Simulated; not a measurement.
# Quasiparticle gap of Ge3H (hydrogen-terminated (001) film, symmetric dihydride, 12 layers)

Wanted: the fundamental gap of Ge3H (hydrogen-terminated (001) film, symmetric dihydride, 12 layers) with a many-body correction, and what it costs.

Main program and level: unnamed code; HSE06, then G0W0 on it, plane waves, PAW.

### Step 1. The structure

The cell holds 16 atoms: 12 Ge and 4 H. Its edges and angles: a = 4.001 Å, b = 4.001 Å, c = 57.900 Å, α = 90.0°, β = 90.0°, γ = 90.0°. It derives from Ge. Vacuum lies along c.

The structure was relaxed with PBEsol (ions only). The runs that relaxed it are not among those shown. The Coulomb interaction is cut off across the vacuum.

### Step 2. HSE06 levels on the mesh and at the corners of the zone

HSE06 mixes in a quarter of exact exchange at short range. Exchange couples all pairs of k points, which makes a full band path dear, so levels are read on the mesh and at chosen points.

This step: DFT, HSE06, plane waves, PAW; PAW set soft_1.

File input.yaml:

```yaml
crystal:
  lattice:
    - [4.000810168, 0.0, 0.0]
    - [0.0, 4.000810168, 0.0]
    - [0.0, 0.0, 57.9]
  atoms:
    - { symbol: Ge, position: [0.0, 0.0, 0.366173649] }
    - { symbol: Ge, position: [1.0, 0.5, 0.3900647098] }
    - { symbol: Ge, position: [0.5, 0.5, 0.4144551672] }
    - { symbol: Ge, position: [0.5, 1.0, 0.4388543151] }
    - { symbol: Ge, position: [0.0, 0.0, 0.4633043648] }
    - { symbol: Ge, position: [1.0, 0.5, 0.4877660113] }
    - { symbol: Ge, position: [0.5, 0.5, 0.5122339887] }
    - { symbol: Ge, position: [0.5, 1.0, 0.5366956352] }
    - { symbol: Ge, position: [0.0, 0.0, 0.5611456849] }
    - { symbol: Ge, position: [1.0, 0.5, 0.5855448328] }
    - { symbol: Ge, position: [0.5, 0.5, 0.6099352902] }
    - { symbol: Ge, position: [0.5, 1.0, 0.633826351] }
    - { symbol: H, position: [0.3048298095, 1.0, 0.3500164872] }
    - { symbol: H, position: [0.6951701905, 1.0, 0.3500164872] }
    - { symbol: H, position: [0.1951701905, 1.0, 0.6499835128] }
    - { symbol: H, position: [0.8048298095, 0.0, 0.6499835128] }
  periodic: [true, true, false]
kpoints:
  mp_grid: { grid: [6, 6, 1] }
  band_path:
    path: [[0.0, 0.0, 0.0], [0.5, 0.0, 0.0], [0.5, 0.5, 0.0], [0.0, 0.5, 0.0]]
    npoints: 1
hamiltonian:
  xc: hse06
  pseudopotentials: { kind: paw, paw: { folder: soft_1 } }
scf:
  occupations: { method: fixed }
  n_extra_bands: 9
output:
  eigenvalues: true
```

Command:

```console
$ dft run input.yaml --threads 3 --pin off --max-ram 92160MiB --backend cuda --events-out ev --progress --plain --runs-dir out --devices 1 --max-vram 13GiB
```

Numbers of over 12 decimals in the logs are rounded to 6 here.

Log:

```text
scf.n_extra_bands = 9 over 86 filled bands (N_el = 172.0): the run solves 95 bands
GPUs: using 1 of 1 available (devices: 1).
Engine: dft, x86_64-unknown-linux-gnu
Pseudopotentials: kind: paw
Pseudopotential: Ge, paw, valence charge 14, recommended cutoff 420 eV (normal), soft_1/Ge.paw
Pseudopotential: H, paw, valence charge 1, recommended cutoff 420 eV (normal), soft_1/H.paw
Functional definition: HSE06
  parameter a = 0.25
  parameter omega = 0.11/bohr
  exchange = pbe_x - a*pbe_x_sr(omega) + a*exact_x_sr(omega)
  correlation = pbe_c
davidson cushion auto → on  (no smearing: the cushion is to keep the highest requested band from converging to the state above it; pin scf.eigensolver.cushion to override)
device memory: the entry about to start is reckoned to put 6.4 GiB on a device that reports 35.8 GiB free (of which the cap on the GPU budget leaves the run 13.0 GiB)
GPU FFT provider: cuFFT
GPU libraries: cuBLAS 13.8.2, cuFFT 12.4.0, cuSOLVER 12.3.4
Crystal: 16 atoms, lattice volume = 926.775 Å³
Basis set: ecut = 420 eV, 18137 PW (Γ)
Bands: 95, of which v1, the nominal top of the filled ones, is band 86 counted from 1 (85 counted from 0)
Symmetry: 8 space group operations
Space group: Pmma (ITA 51), of the structure as read, at distance tolerance 9.7e-5 Å
k-points: 16 of 36
Non-local potential: Ge, projectors of the file, l = 0: 2, l = 1: 2, l = 2: 3, l = 3: 1
Non-local potential: H, projectors of the file, l = 0: 2, l = 1: 1
PAW form: soft (Blöchl's): semilocal exchange-correlation on the pseudo side does not see the compensation charge
PAW frozen core: Ge, regenerated for the run's functional, and the local potential with it (the file was generated under x = pbe(κ = 0.804, μ = 0.219515), c = pbe(β = 0.066725))
PAW one-centre angular grid: Ge, 590 points (default); XC on 64 Gauss nodes
PAW one-centre angular grid: H, 110 points (default); XC on 64 Gauss nodes
Initial density: superposition of atomic densities (neutral atoms: chi_scale 0, normalization atom)
Initial wavefunctions: pseudopotential atomic-orbital guess
GPU buffer pool allocated for 291600 grid points (all kernels)
GPU transforms: local potential and band sums: pruned to the plane-wave sphere, on 27×27×400
Functional: x = pbe(κ = 0.804, μ = 0.219515), c = pbe(β = 0.066725), warm-up for x = pbe(κ = 0.804, μ = 0.219515) + 0.25 (exact − pbe) at short range (hse, ω = 0.207870 Å⁻¹), c = pbe(β = 0.066725); HSE06 as pw.x's `hse` composes it (authors' and Libxc's form: `xc: wpbeh`)
iter 1 solved again at ethr=3.04e-3 eV; its pass at ethr=1.00e-1 eV (dr2=5.23e0 eV) is discarded
SCF iter   1: F=—  HF=-51603.047533 eV  |F-HF|=—  |Δ(HF+E_count)|=         —  Δρ=2.68e-2  dr2=5.56e0  ethr=3.04e-3  ⟨swp⟩=6.6  Hψ=8300  notcnv=0
preconditioner: auto → none  [insulator: Δε(μ)=0.599 eV  Ē_g=21.049 eV  n_scr=136 (ndim 8)  ℏωp=16.0 eV  f_vac=0.659]
SCF iter   2: F=—  HF=-51602.205511 eV  |F-HF|=—  |Δ(HF+E_count)|=   8.42e-1  Δρ=1.13e-2  dr2=2.68e0  ethr=3.04e-3  ⟨swp⟩=4.8  Hψ=3583  notcnv=0  defer=1
SCF iter   3: F=—  HF=-51606.147120 eV  |F-HF|=—  |Δ(HF+E_count)|=    3.94e0  Δρ=1.41e-2  dr2=8.76e1  ethr=1.56e-3  ⟨swp⟩=9.0  Hψ=4296  notcnv=0  defer=49  recentre
SCF iter   4: F=—  HF=-51602.111172 eV  |F-HF|=—  |Δ(HF+E_count)|=    4.04e0  Δρ=3.91e-3  dr2=2.04e0  ethr=1.56e-3  ⟨swp⟩=6.1  Hψ=3947  notcnv=0  defer=10
SCF iter   5: F=—  HF=-51601.936122 eV  |F-HF|=—  |Δ(HF+E_count)|=   1.75e-1  Δρ=2.45e-3  dr2=3.34e-1  ethr=1.19e-3  ⟨swp⟩=3.2  Hψ=3418  notcnv=0  defer=1
iter 6 solved again at ethr=3.61e-6 eV; its pass at ethr=1.94e-4 eV (dr2=6.20e-3 eV) is discarded
SCF iter   6: F=—  HF=-51601.912181 eV  |F-HF|=—  |Δ(HF+E_count)|=   2.39e-2  Δρ=1.06e-3  dr2=6.60e-3  ethr=3.61e-6  ⟨swp⟩=5.1  Hψ=7465  notcnv=0
SCF iter   7: F=—  HF=-51601.913841 eV  |F-HF|=—  |Δ(HF+E_count)|=   1.66e-3  Δρ=3.10e-4  dr2=1.49e-2  ethr=3.61e-6  ⟨swp⟩=4.0  Hψ=3808  notcnv=0
SCF iter   8: F=—  HF=-51601.912442 eV  |F-HF|=—  |Δ(HF+E_count)|=   1.40e-3  Δρ=9.27e-5  dr2=1.04e-3  ethr=3.61e-6  ⟨swp⟩=3.2  Hψ=3426  notcnv=0
[...]
SCF 1 stopped early in 10 iterations: F = -51601.912340 eV  dr2 = 2.01e-6
  greatest PAW one-centre occupation: 0.998 electrons in one spin orbital (limit 2), on the Ge atom at site 11 (counted from 0), in its partial waves of l = 2
GPU FFT provider: cuFFT
GPU libraries: cuBLAS 13.8.2, cuFFT 12.4.0, cuSOLVER 12.3.4
Initial density: handed on by an earlier stage of this run
Initial wavefunctions: those handed on with the density
GPU buffer pool allocated for 291600 grid points (all kernels)
GPU transforms: local potential and band sums: pruned to the plane-wave sphere, on 27×27×400
Functional: x = pbe(κ = 0.804, μ = 0.219515) + 0.25 (exact − pbe) at short range (hse, ω = 0.207870 Å⁻¹), c = pbe(β = 0.066725); HSE06 as pw.x's `hse` composes it (authors' and Libxc's form: `xc: wpbeh`)
Exchange kernel: α = 0.2500, screened, ω = 0.2079 Å⁻¹, Wigner–Seitz truncation, v(0) = 1046.8284 eV·Å³, q-mesh 6×6×1, nearest image of the exchange supercell L = 24.00 Å, pair-density grid 20×20×240, without the augmentation charges, whose exchange is taken in its separable form by FFT convolution over the k-point mesh (sized by the pseudopotential files, 27×27×400 at the most), smooth part of the exact exchange by density-matrix convolution in up to 16.00 GiB of GPU memory as planned if the GPU has room (build and FFT work areas not counted)
Frozen-core exchange: fock
[...]
preconditioner: auto → none  [insulator: Δε(μ)=1.355 eV  Ē_g=9.050 eV  n_scr=136 (ndim 8)  ℏωp=8.8 eV  f_vac=0.670]
[...]
SCF iter   4: F=—  HF=-51612.736300 eV  |F-HF|=—  |Δ(HF+E_count)|=   6.15e-2  Δρ=6.07e-4  dr2=1.71e-3  ethr=1.17e-8  ⟨swp⟩=8.0  Hψ=8255  notcnv=0
SCF iter   5: F=—  HF=-51612.735485 eV  |F-HF|=—  |Δ(HF+E_count)|=   8.14e-4  Δρ=4.78e-5  dr2=2.62e-4  ethr=1.17e-8  ⟨swp⟩=5.2  Hψ=6516  notcnv=0
SCF iter   6: F=—  HF=-51612.735459 eV  |F-HF|=—  |Δ(HF+E_count)|=   2.69e-5  Δρ=2.17e-5  dr2=2.22e-4  ethr=1.17e-8  ⟨swp⟩=4.6  Hψ=4382  notcnv=0
SCF iter   7: F=—  HF=-51612.736786 eV  |F-HF|=—  |Δ(HF+E_count)|=   1.33e-3  Δρ=8.28e-5  dr2=1.01e-4  ethr=1.17e-8  ⟨swp⟩=6.3  Hψ=6631  notcnv=0
SCF iter   8: F=-51612.736766 eV  HF=-51612.736767 eV  |F-HF|=9.98e-7  |Δ(HF+E_count)|=   1.94e-5  Δρ=8.48e-6  dr2=6.34e-6  ethr=1.17e-8  ⟨swp⟩=4.2  Hψ=4738  notcnv=0
SCF 2 stopped early in 8 iterations: F = -51612.736766 eV  dr2 = 6.34e-6
hybrid outer 1: dexx = +7.226e-2 eV, tail = 4.36e-4 eV
GPU FFT provider: cuFFT
GPU libraries: cuBLAS 13.8.2, cuFFT 12.4.0, cuSOLVER 12.3.4
GPU buffer pool allocated for 291600 grid points (all kernels)
GPU transforms: local potential and band sums: pruned to the plane-wave sphere, on 27×27×400
Exchange kernel: α = 0.2500, screened, ω = 0.2079 Å⁻¹, Wigner–Seitz truncation, v(0) = 1046.8284 eV·Å³, q-mesh 6×6×1, nearest image of the exchange supercell L = 24.00 Å, pair-density grid 20×20×240, without the augmentation charges, whose exchange is taken in its separable form by FFT convolution over the k-point mesh (sized by the pseudopotential files, 27×27×400 at the most), smooth part of the exact exchange by density-matrix convolution in up to 16.00 GiB of GPU memory as planned if the GPU has room (build and FFT work areas not counted)
Frozen-core exchange: fock
SCF iter   1: F=—  HF=-51612.738368 eV  |F-HF|=—  |Δ(HF+E_count)|=         —  Δρ=5.08e-5  dr2=1.32e-5  ethr=1.27e-6  ⟨swp⟩=3.4  Hψ=3512  notcnv=0
preconditioner: auto → none  [insulator: Δε(μ)=1.426 eV  Ē_g=24.159 eV  n_scr=136 (ndim 8)  ℏωp=16.0 eV  f_vac=0.671]
SCF iter   2: F=—  HF=-51612.738378 eV  |F-HF|=—  |Δ(HF+E_count)|=   9.93e-6  Δρ=9.42e-6  dr2=3.17e-6  ethr=7.09e-9  ⟨swp⟩=4.6  Hψ=5980  notcnv=0
SCF iter   3: F=—  HF=-51612.738377 eV  |F-HF|=—  |Δ(HF+E_count)|=   7.17e-7  Δρ=6.27e-6  dr2=1.26e-6  ethr=1.29e-9  ⟨swp⟩=3.7  Hψ=4632  notcnv=0
SCF iter   4: F=—  HF=-51612.738384 eV  |F-HF|=—  |Δ(HF+E_count)|=   6.28e-6  Δρ=4.14e-6  dr2=1.76e-7  ethr=1.52e-10  ⟨swp⟩=6.6  Hψ=5734  notcnv=0
SCF iter   5: F=-51612.738383 eV  HF=-51612.738383 eV  |F-HF|=6.13e-8  |Δ(HF+E_count)|=   5.69e-8  Δρ=1.09e-6  dr2=7.58e-8  ethr=6.58e-11  ⟨swp⟩=4.0  Hψ=3913  notcnv=0
SCF 3 converged in 5 iterations: F = -51612.738383 eV  dr2 = 7.58e-8
hybrid outer 2: dexx = +8.456e-6 eV, tail = 4.13e-7 eV, Δε = 6.31e-3 eV (about 2.86e-4 eV left of the loop's levels)
the search or the solves at the SCF's close seem to have found levels that the self-consistency loop had missed (the run counts 3). By its estimate they hold under 1e-12 electrons; where the run keeps them, the occupations were computed again with them
device memory: the entry about to start is reckoned to put 2.5 GiB on a device that reports 43.9 GiB free (of which the cap on the GPU budget leaves the run 13.0 GiB)
NSCF: frozen V_eff on 4 k-points
hybrid SCF converged: 2 outer / 13 inner (+10 warm-up), last move |dexx| = 8.46e-6 eV, tail = 4.13e-7 eV
Stability not checked: this state was not tested for a lower state beside it, because the functional holds exact exchange (a hybrid, or Hartree-Fock), whose exchange loop this test does not read (fock_operator; see scf.lower_state_search)
Free energy (F): -51612.738384 eV
Frozen-core exchange: fock
Harris-Foulkes:  -51612.738384 eV  (|F-HF|=6.13e-8)
Internal energy: -51612.738384 eV  (E = F + TS)
E sigma→0 (E₀):  -51612.738384 eV
Fermi energy:    -4.726310 eV
--- Per-component energies (eV) ---
  E_band       = -4422.718559
  E_kinetic    = 1157.939117
  E_local      = -1480771.350487  (includes V_loc(G=0)·N_el)
  E_nonlocal   = 2610.086311
  E_hartree    = 738697.413347
  E_xc         = -721.140295
  E_vxc        = -663.480553  (∫ρ·V_xc dr)
  E_exx        = -661.648207  (= α·E_x^exact, valence–valence)
  E_paw        = -23681.055658  (= ΣΔE_a)
  E_vpaw       = -2827.411158  (= ΣTr[D̂ρ^β])
  E_aug_tail   = -0.003554  (compensation charges beyond the density's cutoff)
  E_ewald      = 711761.405452
  E_core_change = -4.384410  (= ΣΔE_core)
  E_smearing   = -0.000000  (= −TS)
  E_closure    = 0.000000  (closes the sum)
  Σ components = -51612.738384   (vs F -51612.738384, Δ=-7.28e-12)
--- Band table (eV; the first three rows and the last of 16) ---
  k-point 0: bands = [... 82 lower, -5.4068, -5.3457, -4.7427, -4.7263, -3.2942, -3.2455, -3.1832, -2.9516, ... 5 higher]
  k-point 1: bands = [... 82 lower, -5.6646, -5.4686, -5.2709, -4.8624, -2.8661, -2.6686, -2.5261, -2.4104, ... 5 higher]
  k-point 2: bands = [... 82 lower, -6.0953, -6.0371, -5.6102, -5.2974, -3.0589, -3.0421, -2.3681, -2.3513, ... 5 higher]
  k-point 15: bands = [... 82 lower, -7.9172, -7.9172, -7.8784, -7.8784, -2.8595, -2.8595, -2.7719, -2.7719, ... 5 higher]
  the weakly bound empty levels are not read free of the cell's end (exact_exchange)
```

Run time: 3.9 min. Hardware: 1 × NVIDIA H100 80GB HBM3 (shared by 6 runs) with 3 threads of AMD EPYC 7R13 (Zen 3), shared host; peak memory 4 GiB.

The column dr2 measures how far the density is from self-consistency, as an energy; F and HF (Harris–Foulkes) agree once it is small.

Numbers from this step:

```
gap                             : 1.426 eV
valence top at                  : Γ
conduction bottom at            : Y
least direct gap                : 1.432 eV
cell height                     : 57.9 Å
thickness between outer atoms   : 17.37 Å
ionisation potential (top face) : 4.726 eV
electron affinity (top face)    : 3.300 eV
exact-exchange fraction         : 0.25
```

The gap is indirect, with the least direct gap 0.006 eV higher.

[end of part 1 of 2]

[Paths, hosts, dates, memory and timing lines, banners, echoed tables and standing remarks are left out of the program output.]

[Logs are printed without paths, hosts, clocks, repeated set-up lines and the standing remarks that a program may print on its own settings, such as how far it seeks lower states.]

[Runs of the session that timed out or met a known fault of the program may be left out.]

[Cells called generated may have been cut or substituted from an entry of the Crystallography Open Database or the Materials Project.]

[Hosts, paths, dates, database ids (printed as entryN), source tags and the programs' standing remarks are cut or masked in the printed files.]
